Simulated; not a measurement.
WSe2 (layered bulk) (P6_3/mmc), computed twice by G0W0.

```xyz
6
Lattice="3.2307 0.0000 0.0000 -1.6153 2.7978 0.0000 0.0000 0.0000 12.4137" Properties=species:S:1:pos:R:3 pbc="T T T"
W     0.0000    1.8652    3.1034
Se    1.6153    0.9326    4.7844
Se    1.6153    0.9326    1.4224
W     1.6153    0.9326    9.3102
Se    0.0000    1.8652   10.9912
Se    0.0000    1.8652    7.6293
```

The structure was relaxed with PBEsol-D3(BJ). The runs that relaxed it are not among those shown. Spin-orbit coupling is left out unless a run names it.

The first (start PBEsol, 9×9×2 mesh, 468 empty bands, screening to 150 eV, PAW set soft_1 files; 1 × NVIDIA H100 80GB HBM3 (shared by 6 runs) with 3 threads of AMD EPYC 7R13 (Zen 3), shared host) gave, on its mesh: starting gap 0.83 eV, G0W0 gap 1.13 eV, RPA ε∞ (mean) 13.53, 2.2 min.

Question: The second changes empty bands from 468 to 118 and screening cutoff (eV) from 150.0 to 60. What does it give?

It gave: starting gap 0.83 eV, G0W0 gap 1.04 eV, RPA ε∞ (mean) 13.91, 53 s. The G0W0 gap moves by −0.10 eV, +0.00 eV from the start and −0.10 eV from the correction. Σc changes by +0.54 eV at the valence top and +0.44 eV at the conduction bottom, and Σx − Vxc between them by +0.00 eV.

Limits: not at the basis limit; no spin-orbit coupling.

[Paths, hosts, dates, memory and timing lines, banners, echoed tables and standing remarks are left out of the program output.]

[Logs are printed without paths, hosts, clocks, repeated set-up lines and the standing remarks that a program may print on its own settings, such as how far it seeks lower states.]

[Runs of the session that timed out or met a known fault of the program may be left out.]

[Cells called generated may have been cut or substituted from an entry of the Crystallography Open Database or the Materials Project.]

[Hosts, paths, dates, database ids (printed as entryN), source tags and the programs' standing remarks are cut or masked in the printed files.]
